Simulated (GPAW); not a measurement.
# Parallel or opposed? Co layers across Os(0001)

Two Co films of 2 layers are parted by n layers of Os. Aim: the sign and size of their coupling as n grows.

Calculated with GPAW 26.7.0; PBE; plane waves with GPAW's PAW setups, scalar-relativistic.

## (1) The structure

The cell holds 5 atoms: 4 Co and 1 Os. Its edges and angles: a = 2.734 Å, b = 2.734 Å, c = 19.307 Å, α = 90.0°, β = 90.0°, γ = 120.0°. Model film: ideal sites on the in-plane mesh of the substrate or spacer, layer spacings from atomic volumes, unrelaxed, 12 Å of vacuum. Vacuum lies along c.

Structure file:

```cif
data_structure
_symmetry_space_group_name_H-M 'P 1'
_symmetry_Int_Tables_number 1
_cell_length_a 2.7340
_cell_length_b 2.7340
_cell_length_c 19.3069
_cell_angle_alpha 90.000
_cell_angle_beta 90.000
_cell_angle_gamma 120.000
_cell_volume 124.98
loop_
_atom_site_label
_atom_site_type_symbol
_atom_site_fract_x
_atom_site_fract_y
_atom_site_fract_z
_atom_site_occupancy
Co1 Co 0.00000 0.00000 0.31077 1
Co2 Co 0.33333 0.66667 0.39958 1
Os3 Os 0.00000 0.00000 0.50000 1
Co4 Co 0.33333 0.66667 0.60042 1
Co5 Co 0.00000 0.00000 0.68923 1
```

This is the thinnest of the films shown.

## (2) The first case, n = 1

This run shows input and output; the others differ in the layers and in the signs of the starting moments.

Input file order1.py:

```python
import json
import numpy as np
from ase import Atoms
from ase.parallel import paropen, parprint
from gpaw import GPAW

atoms = Atoms(['Co', 'Co', 'Os', 'Co', 'Co'],
    cell=[[2.734, 0.0, 0.0],
         [-1.367, 2.367713, 0.0],
         [0.0, 0.0, 19.306905]],
    scaled_positions=[[0.0, 0.0, 0.31077],
         [0.333333, 0.666667, 0.399584],
         [0.0, 0.0, 0.5],
         [0.333333, 0.666667, 0.600416],
         [0.0, 0.0, 0.68923]],
    pbc=True,
    magmoms=[1.8, 1.8, 0.0, 1.8, 1.8])
atoms.calc = GPAW(mode={'name': 'pw', 'ecut': 450},
    xc='PBE',
    kpts={'size': (20, 20, 1), 'gamma': True},
    occupations={'name': 'fermi-dirac', 'width': 0.05},
    convergence={'density': 1e-05, 'energy': 1e-05},
    maxiter=200,
    mixer={'name': 'pulay', 'beta': 0.03, 'nmaxold': 8, 'weight': 100},
    symmetry={'tolerance': 1e-4},
    txt='order1.txt')
e = atoms.get_potential_energy(force_consistent=True)
res = {'free_energy': e, 'energy_sigma0': atoms.get_potential_energy(), 'fermi_energy': atoms.calc.get_fermi_level()}
res['moments'] = atoms.get_magnetic_moments().tolist()
res['total'] = atoms.get_magnetic_moment()
parprint('site moments (muB):', np.round(res['moments'], 3))
parprint(f"total moment: {res['total']:.3f} muB")
parprint(f'free energy: {e:.6f} eV')
atoms.calc.write('order1.gpw')
with paropen('results.json', 'w') as f:
    json.dump(res, f)
```

Launch:

```bash
> OMP_NUM_THREADS=1 mpirun -n 4 gpaw python order1.py > order1.log
```

Numbers of over 12 decimals in the logs are rounded to 6 here.

The log of the run:

```text
site moments (muB): [ 1.875  1.37  -0.068  1.37   1.875]
total moment: 6.312 muB
free energy: -40.774553 eV

--- order1.txt ---
Input parameters:
  mode=PW(ecut=450),
  convergence={'density': 1e-05, 'energy': 1e-05},
  kpts=MonkhorstPack(size=(20, 20, 1), gamma=True),
  maxiter=200,
  mixer=Pulay(name='pulay', nmaxold=8, beta=0.03, weight=100, sigma=0.015, g_ss=None),
  occupations=Occupations(name='fermi-dirac', width=0.05),
  symmetry=Symmetry(tolerance=0.0001),
  xc=XC(name='PBE')

Diagonalizing LCAO Hamiltonian
Converting LCAO to pw mode

       Co

        Co

       Os
        Co

       Co

Atoms  # Å, Bohr magnetons
|   | symbol |         x |        y |         z |    initial magnetic moments |
|---|--------|-----------|----------|-----------|-----------------------------|
| 0 |     Co |  0.000000 | 0.000000 |  6.000007 | ( 0.0000,  0.0000,  1.8000) |
| 1 |     Co | -0.000001 | 1.578476 |  7.714730 | ( 0.0000,  0.0000,  1.8000) |
| 2 |     Os |  0.000000 | 0.000000 |  9.653453 | ( 0.0000,  0.0000,  0.0000) |
| 3 |     Co | -0.000001 | 1.578476 | 11.592175 | ( 0.0000,  0.0000,  1.8000) |
| 4 |     Co |  0.000000 | 0.000000 | 13.306898 | ( 0.0000,  0.0000,  1.8000) |

Number of symmetries: 12

BZ-sampling:
  Number of BZ points: 400
  Number of IBZ points: 44

  Monkhorst-Pack size: [20, 20, 1]
  Monkhorst-Pack shift: [0.025, 0.025, 0.0]

Plane wave coefficients: 2743
Cutoff: 450.000000 eV

Spin-components: 2 (collinear spins)
Bands:           39
Projectors:      30
Spin-degeneracy: 1
Datatype:        complex128

Parallelization:
  kpt:    4
  domain: 1
  band:   1

Density:
  Valence electrons: 50.0
  Components: 2
  Grid points: [14 14 96]
  Charge: 0.0  # |e|

Potential:
  Grid points: [14 14 96]

[... setups left out ...]
Reference energy: -620534.796661  # eV

convergence criteria:
- Maximum integral of absolute [dens]ity change: 1e-05 electrons / valence electron
- Maximum [total energy] change in last 3 cyles: 1e-05 eV / valence electron
- Maximum integral of absolute [eigenst]ate change: 4e-08 eV^2 / valence electron
maximum number of iterations: 200

SCF iterations
|iter     |      energy | eigst |  dens |  magmom |
|---------|-------------|-------|-------|---------|
|iter:   1|       0s |  -42.485287 | +0.37 |       |  +7.2096|
|iter:   2|       3s |  -41.769956 | -1.22 | -0.92 |  +7.1605|
|iter:   3|       7s |  -41.345418 | -2.06 | -1.01 |  +7.1252|
|iter:   4|      11s |  -41.000379 | -2.14 | -1.10 |  +7.0720|
|iter:   5|      15s |  -40.615067 | -1.31 | -1.17 |  +6.9111|
|iter:   6|      18s |  -40.616516 | -2.60 | -1.35 |  +6.9072|
|iter:   7|      22s |  -40.620444 | -3.41 | -1.35 |  +6.9204|
|iter:   8|      26s |  -40.697958 | -1.83 | -1.34 |  +6.6256|
|iter:   9|      29s |  -40.729472 | -2.40 | -1.58 |  +6.5877|
|iter:  10|      33s |  -40.693817 | -2.41 | -1.59 |  +6.5779|
[... 24 iterations left out ...]
|iter:  35|     116s |  -40.753363c| -7.53c| -4.20 |  +6.3136|
|iter:  36|     117s |  -40.753363c| -7.56c| -4.33 |  +6.3135|
|iter:  37|     119s |  -40.753362c| -7.52c| -4.45 |  +6.3132|
|iter:  38|     121s |  -40.753362c| -7.81c| -4.66 |  +6.3131|
|iter:  39|     123s |  -40.753362c| -8.23c| -4.82 |  +6.3130|
|iter:  40|     124s |  -40.753361c| -8.45c| -4.87 |  +6.3129|
|iter:  41|     126s |  -40.753361c| -8.67c| -4.91 |  +6.3128|
|iter:  42|     128s |  -40.753361c| -9.03c| -4.91 |  +6.3127|
|iter:  43|     130s |  -40.753360c| -8.06c| -4.95 |  +6.3124|
|iter:  44|     131s |  -40.753360c| -8.70c| -5.17c|  +6.3124|

Converged in 44 steps
Energy contributions relative to reference atoms: (reference = -620534.796661)

Energy contributions:
  Kinetic:          36.664184
  Coulomb:         -31.872409
  Zero:              0.782881
  External:          0.000000
  Xc:              -46.306824
  Entropy:          -0.042385
  Spinorbit:         0.000000
  ----------------------------
  Free energy:     -40.774553
  Extrapolated:    -40.753360

dipole moment: (-16.166447, -18.927950, -0.000021)  # |e|*Ang

Total magnetic moment: (0.000000, 0.000000, 6.312406)

Local magnetic moments
|        x |        y |         z |
|----------|----------|-----------|
| 0.000000 | 0.000000 |  1.874760 |  # Co   0
| 0.000000 | 0.000000 |  1.369712 |  # Co   1
| 0.000000 | 0.000000 | -0.067663 |  # Os   2
| 0.000000 | 0.000000 |  1.369712 |  # Co   3
| 0.000000 | 0.000000 |  1.874760 |  # Co   4

Fermi level: 3.206
Eigenvalues  # (at kpt = [-0.000, -0.000, 0.000])
| band index |      eig [eV] | occ [0-1] |      eig [eV] | occ [0-1] |
|------------|---------------|-----------|---------------|-----------|
|          0 |       -42.723 |     1.000 |       -42.775 |     1.000 |
|        ... |               |           |               |           |
|         19 |         0.959 |     1.000 |         2.172 |     1.000 |
|         20 |         1.237 |     1.000 |         2.903 |     0.998 |
|         21 |         1.268 |     1.000 |         2.903 |     0.998 |
|         22 |         1.268 |     1.000 |         2.939 |     0.995 |
[...]
|         32 |         4.244 |     0.000 |         4.612 |     0.000 |
|         33 |         4.650 |     0.000 |         4.798 |     0.000 |
|         34 |         7.341 |     0.000 |         7.348 |     0.000 |
|        ... |               |           |               |           |
|         38 |        13.943 |     0.000 |        14.244 |     0.000 |

No gap
No difference between direct/indirect transitions
```

Elapsed: 2.3 min, on 4 MPI ranks of Arm Neoverse V1, shared host; peak memory 0.93 GiB; 9.3 min of CPU time.

Spin moment in the augmentation sphere by atom:

```
atom  spin moment in the augmentation sphere (μB)
 Co1                                         1.87
 Co2                                         1.37
 Os3                                        -0.07
 Co4                                         1.37
 Co5                                         1.87
```

## (3) The series

Both alignments use one cell and one 20×20×1 mesh; energies are free energies at a smearing of 0.05 eV. With an energy per area of −J m1·m2 for the films' unit vectors, J = (E_opposed − E_parallel) / 2A; A = 6.473 Å², and 1 meV/Å² is 16.022 mJ/m².

```
n  parallel (eV)  opposed (eV)  opposed less parallel (meV)  J (mJ/m²)  Co moment at the interface, parallel (μB)  largest Os moment, parallel (μB)
1       -40.7746      -40.8039                       -29.33     -36.30                                       1.37                             -0.07
2       -51.9684      -51.9117                       +56.63     +70.08                                       1.36                             -0.11
3       -63.1195      -63.1150                        +4.43      +5.48                                       1.42                             -0.04
4       -74.3172      -74.3216                        -4.45      -5.51                                       1.41                             -0.03
5       -85.4947      -85.4987                        -4.07      -5.04                                       1.36                             -0.06
6       -96.6910      -96.6885                        +2.46      +3.04                                       1.39                             -0.03
7      -107.8821     -107.8837                        -1.63      -2.02                                       1.39                             -0.04
8      -119.0648     -119.0723                        -7.47      -9.24                                       1.39                             -0.04
```

```
n = 5: J = -4.07 meV / (2 × 6.473 Å²) × 16.022 = -5.04 mJ/m²
```

## (4) Results

| Item | Value |
| --- | --- |
| strongest coupling | +70.08 mJ/m² at n = 2 |
| opposed alignment lower by over 1 meV at | n = 1, 4, 5, 7, 8 |
| changes of sign among values over 1 meV | 4 |

**Reading.** The films prefer opposed alignment at n = 1, 4, 5, 7 and 8; the coupling is strongest at n = 2 and changes sign 4 times over the thicknesses shown. Differences under about 1 meV are not resolved: mesh and smearing were not tested, and they matter more as the spacer grows. Ideal, flat, unrelaxed interfaces usually couple far more strongly than grown samples. Spin–orbit coupling and non-collinear alignments are left out. In this two-layer stacking the registry of the two films alternates with odd and even n, which can add an alternation of its own.

[Logs and program files are shortened in this print: banners, set-up blocks, solver, clock and traceback lines can be left out without a mark of their own.]

[Logs are printed without paths, hosts, clocks, repeated set-up lines and the standing remarks that a program may print on its own settings, such as how far it seeks lower states.]

[Hosts, paths, dates, database ids (printed as entryN), source tags and the programs' standing remarks are cut or masked in the printed files.]

[Where a cell is said to come from a database of computed structures, the database is the Materials Project.]
